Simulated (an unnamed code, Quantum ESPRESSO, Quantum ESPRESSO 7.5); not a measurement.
**Band edges of honeycomb SnS, 1 layer under strain**

Wanted: deformation of the bands of honeycomb SnS, 1 layer, driven from Python.

Calculated with Quantum ESPRESSO 7.5; plane-wave DFT, PBE, GBRV ultrasoft pseudopotentials (geometry by the unnamed code with PAW datasets; geometry under PBE).

## 1. Starting point

The cell holds 2 atoms: 1 S and 1 Sn. Its edges and angles: a = 3.750 Å, b = 3.750 Å, c = 16.460 Å, α = 90.0°, β = 90.0°, γ = 120.0°. It derives from SnS. Vacuum lies along c.

This sheet is a model structure: its symmetry is held, and its stability is not tested here.

## 2. Relaxation with the unnamed code

The geometry comes first, from a plane-wave PAW code, so that the later runs on this slab share one structure.

input.yaml

```yaml
crystal:
  lattice:
    - [3.75, 0.0, 0.0]
    - [-1.875, 3.2475952642, 0.0]
    - [0.0, 0.0, 16.46]
  atoms:
    - { symbol: S, position: [0.6666666667, 0.3333333333, 0.4556500608] }
    - { symbol: Sn, position: [0.3333333333, 0.6666666667, 0.5443499392] }
kpoints:
  mp_grid: { grid: [12, 12, 1] }
hamiltonian:
  xc: pbe
scf:
  occupations: { method: fermi_dirac, width: 0.05 }
  convergence: { dr2_threshold: 1.0e-08 }
efield:
  axis: 3
  dipole_correction: true
  ramp_position: 0.97
  ramp_width: 0.04
relax:
  f_tol: 0.01
  cell: { fix: [c, alpha, beta] }
output:
  write_potential: true
  write_density: true
  volumetric_format: npy
```

Run with:

```console
dft run input.yaml --threads 2 --pin off --max-ram 4096MiB --backend cpu --events-out ev --progress --plain --runs-dir out
```

Numbers of over 12 decimals in the logs are rounded to 6 here.

What it wrote:

```text
Warning: relax.cell: scf.convergence.dr2_threshold = 1e-8 eV is looser than the 2e-10 eV advised for a relaxation that steers and ends on the stress (1e-10 eV for each atom of the cell: 2). What an SCF threshold leaves in a stress goes as its square root, and in the free energy as the threshold itself, and one threshold admits the most on a small cell: [figures from the program's tests cut] Set scf.convergence.dr2_threshold to 2e-10 eV or tighter. The threshold is an SCF's pass mark: one that does not reach it within its budget of iterations ends unconverged, or closes short of it on a stop that the run arms, and scf.convergence.dr2_threshold's page says what that costs each kind of run
Engine: dft, aarch64-unknown-linux-gnu
Pseudopotentials: kind: paw
Pseudopotential: S, paw, valence charge 6, recommended cutoff 420 eV (normal), S.paw
Pseudopotential: Sn, paw, valence charge 14, recommended cutoff 420 eV (normal), Sn.paw
Functional definition: PBE
  parameter kappa = 0.804
  parameter beta = 0.066725
  exchange = pbe_x(kappa = kappa, mu = beta*pi^2/3)
  correlation = pbe_c(beta = beta)
Crystal: 2 atoms, lattice volume = 200.458 Å³
Basis set: ecut = 420 eV, 3955 PW (Γ), exchange–correlation on 54×54×240 points (8 copies of the dense FFT grid, shifted against one another)
Bands: 14, of which v1, the nominal top of the filled ones, is band 10 counted from 1 (9 counted from 0)
Symmetry: 6 space group operations
Space group: P3m1 (ITA 156), of the structure as read, at distance tolerance 5.9e-5 Å
k-points: 19 of 144 (time reversal used)
Non-local potential: S, projectors of the file, l = 0: 2, l = 1: 2, l = 2: 2
Non-local potential: Sn, projectors of the file, l = 0: 2, l = 1: 2, l = 2: 2, l = 3: 2
PAW form: soft (Blöchl's): semilocal exchange-correlation on the pseudo side does not see the compensation charge
PAW one-centre angular grid: S, 110 points (default); XC on 64 Gauss nodes
PAW one-centre angular grid: Sn, 590 points (default); XC on 64 Gauss nodes
Initial density: superposition of atomic densities (neutral atoms: chi_scale 0, normalization atom), corrected by the library's trained network
Initial wavefunctions: pseudopotential atomic-orbital guess
Functional: x = pbe(κ = 0.804, μ = 0.219515), c = pbe(β = 0.066725)
SCF iter   1: F=—  HF=-6926.947821 eV  |F-HF|=—  |Δ(HF+E_count)|=         —  Δρ=1.91e-3  dr2=4.02e-2  ethr=1.77e-3  p=0.109 e·Å  D=9.85e-2 V/Å  ΔV_dip=-1.62 eV  dr2_dipole=1.08e-2  V_vac-E_F(+/−)=3.85/5.47 eV  ⟨swp⟩=7.2  Hψ=1892  notcnv=0
efield: sawtooth ramp at fractional position 0.9700 (set: `efield.ramp_position`, or a place that a band, a saddle search or an elastic batch's reference lends), width 0.0400; the density the first Hamiltonian is built on has a dipole p = 0.109 e·Å; the dipole correction subtracts the counter field D = 9.85e-2 V/Å, which shifts the + side's vacuum level by -1.62 eV against the − side's; the planar-averaged density in the ramp window peaks in size at 1.6e-5 e/Å³
preconditioner: auto → none  [insulator: Δε(μ)=2.328 eV  Ē_g=9.116 eV  σ=0.050 eV  W_gap=1.00  n_scr=8 (ndim 8)  ℏωp=8.3 eV  f_vac=0.666  D(μ)=0.00/eV (n_scr^D=0)  ε∞_Penn≈1.8]
SCF iter   2: F=—  HF=-6926.981553 eV  |F-HF|=—  |Δ(HF+E_count)|=   3.37e-2  Δρ=4.18e-3  dr2=2.39e-1  ethr=2.01e-4  p=0.032 e·Å  D=2.89e-2 V/Å  ΔV_dip=-0.48 eV  dr2_dipole=5.59e-2  V_vac-E_F(+/−)=4.61/5.09 eV  ⟨swp⟩=3.1  Hψ=737  notcnv=0  recentre
SCF iter   3: F=—  HF=-6926.941710 eV  |F-HF|=—  |Δ(HF+E_count)|=   3.98e-2  Δρ=6.41e-4  dr2=1.96e-3  ethr=2.01e-4  p=0.089 e·Å  D=8.04e-2 V/Å  ΔV_dip=-1.32 eV  dr2_dipole=5.49e-4  V_vac-E_F(+/−)=4.12/5.44 eV  ⟨swp⟩=4.5  Hψ=616  notcnv=0
SCF iter   4: F=—  HF=-6926.941970 eV  |F-HF|=—  |Δ(HF+E_count)|=   2.60e-4  Δρ=2.50e-4  dr2=1.72e-4  ethr=9.80e-6  p=0.081 e·Å  D=7.28e-2 V/Å  ΔV_dip=-1.20 eV  dr2_dipole=3.41e-5  V_vac-E_F(+/−)=4.26/5.45 eV  ⟨swp⟩=2.2  Hψ=412  notcnv=0
SCF iter   5: F=—  HF=-6926.942343 eV  |F-HF|=—  |Δ(HF+E_count)|=   3.73e-4  Δρ=9.47e-5  dr2=1.73e-5  ethr=8.62e-7  p=0.078 e·Å  D=7.03e-2 V/Å  ΔV_dip=-1.16 eV  dr2_dipole=6.33e-8  V_vac-E_F(+/−)=4.31/5.46 eV  ⟨swp⟩=2.1  Hψ=415  notcnv=0
SCF iter   6: F=—  HF=-6926.942461 eV  |F-HF|=—  |Δ(HF+E_count)|=   1.19e-4  Δρ=1.67e-5  dr2=7.98e-7  ethr=8.67e-8  p=0.078 e·Å  D=7.00e-2 V/Å  ΔV_dip=-1.15 eV  dr2_dipole=1.26e-9  V_vac-E_F(+/−)=4.32/5.47 eV  ⟨swp⟩=3.7  Hψ=624  notcnv=0
SCF iter   7: F=—  HF=-6926.942472 eV  |F-HF|=—  |Δ(HF+E_count)|=   1.00e-5  Δρ=5.40e-6  dr2=8.62e-8  ethr=3.99e-9  p=0.078 e·Å  D=7.00e-2 V/Å  ΔV_dip=-1.15 eV  dr2_dipole=7.01e-9  V_vac-E_F(+/−)=4.32/5.47 eV  ⟨swp⟩=3.0  Hψ=515  notcnv=0
SCF iter   8: F=-6926.942472 eV  HF=-6926.942472 eV  |F-HF|=1.07e-8  |Δ(HF+E_count)|=   2.82e-8  Δρ=1.36e-6  dr2=9.09e-9  ethr=5.00e-11  p=0.078 e·Å  D=7.01e-2 V/Å  ΔV_dip=-1.15 eV  dr2_dipole=1.64e-9  V_vac-E_F(+/−)=4.32/5.47 eV  ⟨swp⟩=9.4  Hψ=1659  notcnv=0
SCF 1 converged in 8 iterations: F = -6926.942472 eV  dr2 = 9.09e-9
  greatest PAW one-centre occupation: 0.991 electrons in one spin orbital (limit 2), on the Sn atom at site 1 (counted from 0), in its partial waves of l = 2
relax step   1: F+E_penalty+E_count = -6926.94247155 eV  Δ(F+E_penalty+E_count) = +0.000e0 eV  max|allowed force component| = 4.854e-3 eV/Å  Δτ_max = 0.0000 Å  P = +0.033 GPa  Ω = 200.458 Å³  fix = [c, alpha, beta]  reactions: c -0.006 GPa  (8 SCF iters, accepted)
Crystal: 2 atoms, lattice volume = 201.163 Å³
Basis set: ecut = 420 eV, 3967 PW (Γ), exchange–correlation on 54×54×240 points (8 copies of the dense FFT grid, shifted against one another)
Initial density: handed on by an earlier stage of this run
Initial wavefunctions: those handed on with the density
iter 1 solved again at ethr=1.82e-7 eV; its pass at ethr=3.10e-3 eV (dr2=3.64e-5 eV) is discarded
SCF iter   1: F=—  HF=-6926.942618 eV  |F-HF|=—  |Δ(HF+E_count)|=         —  Δρ=1.05e-4  dr2=4.46e-5  ethr=1.82e-7  p=0.078 e·Å  D=7.01e-2 V/Å  ΔV_dip=-1.15 eV  dr2_dipole=3.14e-6  V_vac-E_F(+/−)=4.31/5.46 eV  ⟨swp⟩=3.0  Hψ=1982  notcnv=0
efield: sawtooth ramp at fractional position 0.9700 (set: `efield.ramp_position`, or a place that a band, a saddle search or an elastic batch's reference lends), width 0.0400; the density the first Hamiltonian is built on has a dipole p = 0.078 e·Å; the dipole correction subtracts the counter field D = 7.01e-2 V/Å, which shifts the + side's vacuum level by -1.15 eV against the − side's; the planar-averaged density in the ramp window peaks in size at 2.9e-7 e/Å³
[...]
preconditioner: auto → none  [insulator: Δε(μ)=2.322 eV  Ē_g=9.161 eV  σ=0.050 eV  W_gap=1.00  n_scr=8 (ndim 8)  ℏωp=8.3 eV  f_vac=0.666  D(μ)=0.00/eV (n_scr^D=0)  ε∞_Penn≈1.8]
SCF iter   2: F=—  HF=-6926.942600 eV  |F-HF|=—  |Δ(HF+E_count)|=   2.13e-5  Δρ=1.79e-4  dr2=4.54e-4  ethr=4.05e-7  p=0.082 e·Å  D=7.31e-2 V/Å  ΔV_dip=-1.20 eV  dr2_dipole=1.14e-4  V_vac-E_F(+/−)=4.29/5.49 eV  ⟨swp⟩=2.0  Hψ=418  notcnv=0
SCF iter   3: F=—  HF=-6926.942525 eV  |F-HF|=—  |Δ(HF+E_count)|=   7.42e-5  Δρ=2.99e-5  dr2=5.54e-6  ethr=4.05e-7  p=0.079 e·Å  D=7.09e-2 V/Å  ΔV_dip=-1.17 eV  dr2_dipole=1.06e-6  V_vac-E_F(+/−)=4.31/5.47 eV  ⟨swp⟩=3.0  Hψ=456  notcnv=0
SCF iter   4: F=—  HF=-6926.942531 eV  |F-HF|=—  |Δ(HF+E_count)|=   5.82e-6  Δρ=9.49e-6  dr2=1.53e-7  ethr=2.77e-8  p=0.079 e·Å  D=7.11e-2 V/Å  ΔV_dip=-1.17 eV  dr2_dipole=3.11e-10  V_vac-E_F(+/−)=4.31/5.48 eV  ⟨swp⟩=1.6  Hψ=277  notcnv=0
SCF iter   5: F=-6926.942531 eV  HF=-6926.942531 eV  |F-HF|=3.67e-9  |Δ(HF+E_count)|=   7.39e-8  Δρ=1.88e-6  dr2=4.65e-9  ethr=5.00e-11  p=0.079 e·Å  D=7.11e-2 V/Å  ΔV_dip=-1.17 eV  dr2_dipole=8.00e-11  V_vac-E_F(+/−)=4.31/5.48 eV  ⟨swp⟩=7.9  Hψ=1789  notcnv=0
SCF 3 converged in 5 iterations: F = -6926.942531 eV  dr2 = 4.65e-9
relax step   3: F+E_penalty+E_count = -6926.94253126 eV  Δ(F+E_penalty+E_count) = +4.851e-5 eV  max|allowed force component| = 2.780e-2 eV/Å  Δτ_max = 0.0012 Å  P = -0.033 GPa  Ω = 201.826 Å³  energy of the carried Pulay correction = -6.794e-5 eV  fix = [c, alpha, beta]  (5 SCF iters, rejected (line search))
[...]
relax step   4: F+E_penalty+E_count = -6926.94260422 eV  Δ(F+E_penalty+E_count) = -2.446e-5 eV  max|allowed force component| = 2.621e-5 eV/Å  Δτ_max = 0.0004 Å  P = +0.001 GPa  Ω = 201.486 Å³  energy of the carried Pulay correction = -5.109e-5 eV  fix = [c, alpha, beta]  reactions: c +0.000 GPa  (5 SCF iters, accepted)
Initial wavefunctions: pseudopotential atomic-orbital guess (no wavefunctions were taken with the density)
iter 1 solved again at ethr=1.92e-6 eV; its pass at ethr=3.10e-3 eV (dr2=3.84e-4 eV) is discarded
SCF iter   1: F=—  HF=-6926.942686 eV  |F-HF|=—  |Δ(HF+E_count)|=         —  Δρ=4.25e-6  dr2=1.33e-8  ethr=1.92e-6  p=0.078 e·Å  D=7.04e-2 V/Å  ΔV_dip=-1.16 eV  dr2_dipole=6.26e-11  V_vac-E_F(+/−)=4.31/5.47 eV  ⟨swp⟩=3.2  Hψ=2578  notcnv=0
efield: sawtooth ramp at fractional position 0.9700 (set: `efield.ramp_position`, or a place that a band, a saddle search or an elastic batch's reference lends), width 0.0400; the density the first Hamiltonian is built on has a dipole p = 0.078 e·Å; the dipole correction subtracts the counter field D = 7.04e-2 V/Å, which shifts the + side's vacuum level by -1.16 eV against the − side's; the planar-averaged density in the ramp window peaks in size at 2.9e-7 e/Å³
eigensolver tolerance schedule: the retry pair's looser diagonalisation over-reported the residual by 28846.44 of it (diagonalisation noise at an unbounded share of the residual, at the tolerance the schedule requests for it); recorded, not acted on — ethr = c·dr2/N_el stays at c = 1.0e-1
preconditioner: auto → none  [insulator: Δε(μ)=2.322 eV  Ē_g=9.171 eV  σ=0.050 eV  W_gap=1.00  n_scr=8 (ndim 8)  ℏωp=8.3 eV  f_vac=0.666  D(μ)=0.00/eV (n_scr^D=0)  ε∞_Penn≈1.8]
SCF iter   2: F=—  HF=-6926.942657 eV  |F-HF|=—  |Δ(HF+E_count)|=   2.90e-5  Δρ=2.43e-6  dr2=1.15e-8  ethr=6.66e-11  p=0.078 e·Å  D=7.04e-2 V/Å  ΔV_dip=-1.16 eV  dr2_dipole=1.37e-9  V_vac-E_F(+/−)=4.31/5.47 eV  ⟨swp⟩=4.1  Hψ=702  notcnv=0
SCF iter   3: F=-6926.942657 eV  HF=-6926.942657 eV  |F-HF|=1.54e-7  |Δ(HF+E_count)|=   6.55e-8  Δρ=1.41e-6  dr2=5.35e-9  ethr=5.00e-11  p=0.078 e·Å  D=7.04e-2 V/Å  ΔV_dip=-1.16 eV  dr2_dipole=8.32e-10  V_vac-E_F(+/−)=4.31/5.47 eV  ⟨swp⟩=11.2  Hψ=1958  notcnv=0
SCF 5 converged in 3 iterations: F = -6926.942657 eV  dr2 = 5.35e-9
relax step   5: F+E_penalty+E_count = -6926.94265745 eV  Δ(F+E_penalty+E_count) = -5.323e-5 eV  max|allowed force component| = 1.338e-4 eV/Å  Δτ_max = 0.0000 Å  P = +0.001 GPa  Ω = 201.486 Å³  fix = [c, alpha, beta]  reactions: c -0.000 GPa  stress off target by 1.59e-3 GPa on what of the cell is left free  SCF on the basis re-selected at this cell (its energy is not comparable with the rows above)  (3 SCF iters)
basis re-selected at this cell: Δ(F+E_penalty+E_count) = -5.323e-5 eV, ΔP = -0.000 GPa vs the last step (what re-selecting the basis moved, of the pressure what is left beyond the Pulay correction that the steps carried, after the strain that the cell walked since its last selection, with what the two solves' SCF thresholds leave and, on support functions, any second-order correction that the steps lacked; it is no m [...]
WARN: The output density's exchange-correlation potential varies sharply where the density is thin. Do not read a vacuum level from v_tot or v_xc, or from such a field of the output density. On a cell that repeats whose density bears no net charge and no dipole along the vacuum's axis use v_es (v_loc + v_h of the components); under efield.dipole_correction with no amplitude use v_es + v_field, which holds any externa [...]
SCF converged after 3 iterations
Free energy (F): -6926.942657 eV
Harris-Foulkes:  -6926.942657 eV  (|F-HF|=1.54e-7)
Internal energy: -6926.942657 eV  (E = F + TS)
E sigma→0 (E₀):  -6926.942657 eV
Fermi energy:    -1.679791 eV
Dipole field:    D = 0.070410 V/Å  (p = 0.078401 e·Å, saw-weighted, corrected)
Work function:   Φ+ = 4.3116 eV   Φ− = 5.4706 eV
Levels:          The Fermi level and band energies are counted from a zero that moves with the ramp; work functions are not
--- Per-component energies (eV) ---
  E_band       = -303.495554
  E_kinetic    = 291.072073
  E_local      = -6566.129707  (includes V_loc(G=0)·N_el)
  E_nonlocal   = -3.767615
  E_hartree    = 3257.997611
  E_xc         = -478.950439
  E_vxc        = -182.191165  (∫ρ·V_xc dr)
  E_paw        = -4735.145947  (= ΣΔE_a)
  E_vpaw       = -357.835877  (= ΣTr[D̂ρ^β])
  E_aug_tail   = 0.000001  (compensation charges beyond the density's cutoff)
  E_efield     = 0.002760  (sawtooth field / dipole correction)
  E_vefield    = -0.636186  (∫n·V_field dr)
  E_ewald      = 1307.978605
  E_smearing   = -0.000000  (= −TS)
  E_closure    = 0.000000  (closes the sum)
  Σ components = -6926.942657   (vs F -6926.942657, Δ=0.00e0)
--- Forces (eV/Å), atoms counted from 1 ---
  atom   1  S     -0.00000000     0.00000000     0.00013154
  atom   2  Sn     0.00000000    -0.00000000    -0.00013600
  max |Σ_I F_I| component: 4.47e-6 eV/Å
--- Stress (GPa, compression-positive) ---
        0.001592      -0.000000       0.000000
       -0.000000       0.001592       0.000000
        0.000000       0.000000      -0.000056
  P = ⅓ Tr σ = 0.0010 GPa (0.010 kbar)
--- Band table (eV; the first three rows and the last of 19) ---
  k-point 0: bands = [... 6 lower, -8.4224, -3.3839, -3.3839, -3.1310, -0.1614, 2.3836, 2.5346, 2.5346]
  k-point 1: bands = [... 6 lower, -8.3942, -3.8063, -3.4693, -3.0604, 0.1593, 2.1536, 2.5055, 2.5953]
  k-point 2: bands = [... 6 lower, -8.3389, -4.5919, -3.6870, -2.9612, 0.5014, 1.6395, 2.7009, 2.8482]
  k-point 18: bands = [... 6 lower, -8.8358, -6.1676, -4.8071, -3.2541, -0.3700, 1.3307, 2.7510, 5.5788]
--- Relaxed structure (4 steps of the walk, 3 accepted, 1 SCFs on fresh bases) ---
  F+E_penalty+E_count = -6926.94265745 eV   max|allowed force component| = 1.338e-4 eV/Å   (the final SCF, on the basis selected at the relaxed cell)
  cell:  # Å, volume = 201.4860 Å³
    - [3.759605, 0.0, 0]
    - [-1.879802, 3.255913, 0]
    - [0, 0, 16.46]
  atoms:
    - { symbol: S, position: [0.666667, 0.333333, 0.455788] }
    - { symbol: Sn, position: [0.333333, 0.666667, 0.544212] }
```

It took 9.9 s on 2 threads of Arm Neoverse V2, shared host; peak memory 0.41 GiB; 19 s of CPU time.

Step by step:

```csv
step,energy less that of the first step (eV),largest force component (eV/Å),pressure (GPa),volume (Å³)
1,0.0000,0.0049,0.03,200.46
2,-0.0001,0.0197,0.03,201.16
3,-0.0001,0.0278,-0.03,201.83
4,-0.0001,0.0000,0.00,201.49
5*,-0.0002,0.0001,0.00,201.49
```

Relaxation steps marked * repeat the geometry before them on a plane-wave basis chosen anew for their cell, so energy and pressure can jump there. Relaxation step 3 was tried and not accepted.

```csv
cell as run,before,after,change
a (Å),3.750,3.760,+0.3 %
b (Å),3.750,3.760,+0.3 %
```

Final coordinates:

```
S Sn
1.0
     3.75960    0.00000    0.00000
    -1.87980    3.25591    0.00000
     0.00000    0.00000   16.46000
S Sn
1 1
Direct
  0.66667 0.33333 0.45579
  0.33333 0.66667 0.54421
```

Numbers from this step:

```
free energy                                                      : -6926.9427 eV
Fermi energy                                                     : -1.680 eV
gap by band count                                                : 2.322 eV
symmetry operations                                              : 6
dipole along the normal                                          : 0.07840 e·Å
vacuum level at the upper face over a Fermi level inside the gap : 4.312 eV
vacuum level at the lower face over a Fermi level inside the gap : 5.471 eV
```

(Part 1 of 2 ends here.)

[Logs are printed without paths, hosts, clocks, repeated set-up lines and the standing remarks that a program may print on its own settings, such as how far it seeks lower states.]

[Hosts, paths, dates, database ids (printed as entryN), source tags and the programs' standing remarks are cut or masked in the printed files.]

[Maps of the electrostatic potential energy from the unnamed code leave out the sawtooth potential of an applied field or a dipole correction, so their vacuum need not be flat; planar profiles and work functions include it.]
